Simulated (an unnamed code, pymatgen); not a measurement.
# An unknown phase: cell and symmetry from its lines

The list is the powder pattern of one crystalline phase, taken with neutrons of λ = 2.0775 Å. Its formula is Fe2CuP2. Its calculated density is 6.51 g/cm³.

The pattern is calculated, not measured: kinematic powder neutron diffraction, constant wavelength, bound coherent scattering lengths of natural elements, Lorentz factor 1/(sin² θ cos θ), nuclear scattering alone (pymatgen; isotropic B of 1.01 Å² (Cu), 1.06 Å² (Fe) and 1.18 Å² (P)). Listed are all lines between 10° and 90°.

| 2θ (°) | d (Å) | I |
| --- | --- | --- |
| 13.801 | 8.6457 | 36.3 |
| 27.808 | 4.3229 | 1.1 |
| 42.254 | 2.8819 | 16.5 |
| 46.828 | 2.6141 | 16.8 |
| 51.211 | 2.4036 | 44.9 |
| 57.447 | 2.1614 | 0.1 |
| 59.271 | 2.1007 | 43.4 |
| 67.491 | 1.8699 | 77.2 |
| 69.271 | 1.8277 | 6.7 |
| 70.260 | 1.8052 | 100.0 |
| 73.844 | 1.7291 | 14.6 |
| 74.494 | 1.7162 | 0.8 |
| 82.935 | 1.5686 | 20.9 |
| 83.869 | 1.5544 | 6.4 |

Find the lattice, the cell and the symmetry.

A cell with tetragonal axes accounts for every line: 1/d² = (h² + k²)/a² + l²/c². Least squares over the listed lines gives 1/a² = 0.142997 and 1/c² = 0.003345 Å⁻².

| 2θ (°) | 1/d² obs | hkl | 1/d² calc |
| --- | --- | --- | --- |
| 13.801 | 0.01338 | 002 | 0.01338 |
| 27.808 | 0.05351 | 004 | 0.05351 |
| 42.254 | 0.12040 | 006 | 0.12040 |
| 46.828 | 0.14634 | 101 | 0.14634 |
| 51.211 | 0.17310 | 103 | 0.17310 |
| 57.447 | 0.21405 | 008 | 0.21405 |
| 59.271 | 0.22661 | 105 | 0.22661 |
| 67.491 | 0.28599 | 110 | 0.28599 |
| 69.271 | 0.29937 | 112 | 0.29937 |
| 70.260 | 0.30688 | 107 | 0.30688 |
| 73.844 | 0.33445 | 0 0 10 | 0.33445 |
| 74.494 | 0.33951 | 114 | 0.33951 |
| 82.935 | 0.40640 | 116 | 0.40640 |
| 83.869 | 0.41390 | 109 | 0.41390 |

Cell: a = 2.6445 Å, c = 17.2915 Å; volume 120.9 Å³.

All indices obey h+k+l=2n, so the lattice is body-centred (I). The space group sets no further condition on zones or rows. Absences alone leave I4, I-4, I4/m, I422, I4mm, I-4m2, I-42m and I4/mmm; intensities must choose among them.

Z = ρV/(1.6605 M) = 6.51 × 120.9/(1.6605 × 237.18) = 2.00, so Z = 2.

The structure behind the pattern is Fe2CuP2 in I4/mmm (no. 139):

| site | atom | x | y | z |
| --- | --- | --- | --- | --- |
| 2a | Cu | 0 | 0 | 0 |
| 4e | Fe | 0 | 0 | 0.3013 |
| 4e | P | 1/2 | 1/2 | 0.3714 |

The structure is made up (other elements in a known structure type) and was relaxed with DFT (PBEsol) in that symmetry; it need not be stable.

What the underlying runs cost (Fe2CuP2), all on 4 threads of Arm Neoverse V2, shared host:

| program | run | level | atoms | k-mesh | cutoff | wall time |
| --- | --- | --- | --- | --- | --- | --- |
| pymatgen | neutron powder pattern | – | – | – | – | 1.2 s |
| unnamed code | cell relaxation | PBEsol, spin-polarised | 5 | 12×12×12 | 420 eV | 5.7 min |

[A formula made up here can match a known compound.]
